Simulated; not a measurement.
# Calculated records

TiGe (model cell, started as zinc blende): relaxing the cell for a phonon run. Symmetry: F-43m, No. 216, cubic system. Conventional cell: a = 5.846 Å, b = 5.846 Å, c = 5.846 Å, α = 90.00°, β = 90.00°, γ = 90.00°. Nearest to Ti lie 4 Ge at 2.53 Å. Ge has 4 Ti at 2.53 Å nearest. Farther neighbours are not listed. The calculation used DFT PBE, scalar-relativistic, plane waves, PAW, with cutoff 420 eV, 12×12×12 k-mesh, Gaussian occupations, smearing width 0.01 eV in one of its runs. The space group after relaxation (within 0.01 Å) is F-43m and the lattice constant a is 5.846 Å. The lattice constant b is 5.846 Å. The lattice constant c is 5.846 Å and the volume per atom is 25.0 Å³. The gap on the k-mesh is 0.246 eV. It took 4 runs, 26 s in all on 4 threads of Arm Neoverse N1, shared host (the runs of this entry). The forces vanish by symmetry and the pressure is 0.000 GPa, within the tolerances set. The cell now holds 24.98 Å³/atom. The relaxation keeps the symmetry of its start, so it says nothing on stability against lower symmetry. The structure was built from a prototype and need not be the compound's stable phase. The starting cell was built on a prototype and not taken from a measurement, so the phase need not exist.

```xyz
2
Lattice="0.0000 2.9231 2.9231 2.9231 0.0000 2.9231 2.9231 2.9231 0.0000" Properties=species:S:1:pos:R:3 pbc="T T T"
Ti    0.0000    0.0000    0.0000
Ge    1.4615    1.4615    1.4615
```

[Logs are printed without paths, hosts, clocks, repeated set-up lines and the standing remarks that a program may print on its own settings, such as how far it seeks lower states.]

[Hosts, paths, dates, database ids (printed as entryN), source tags and the programs' standing remarks are cut or masked in the printed files.]
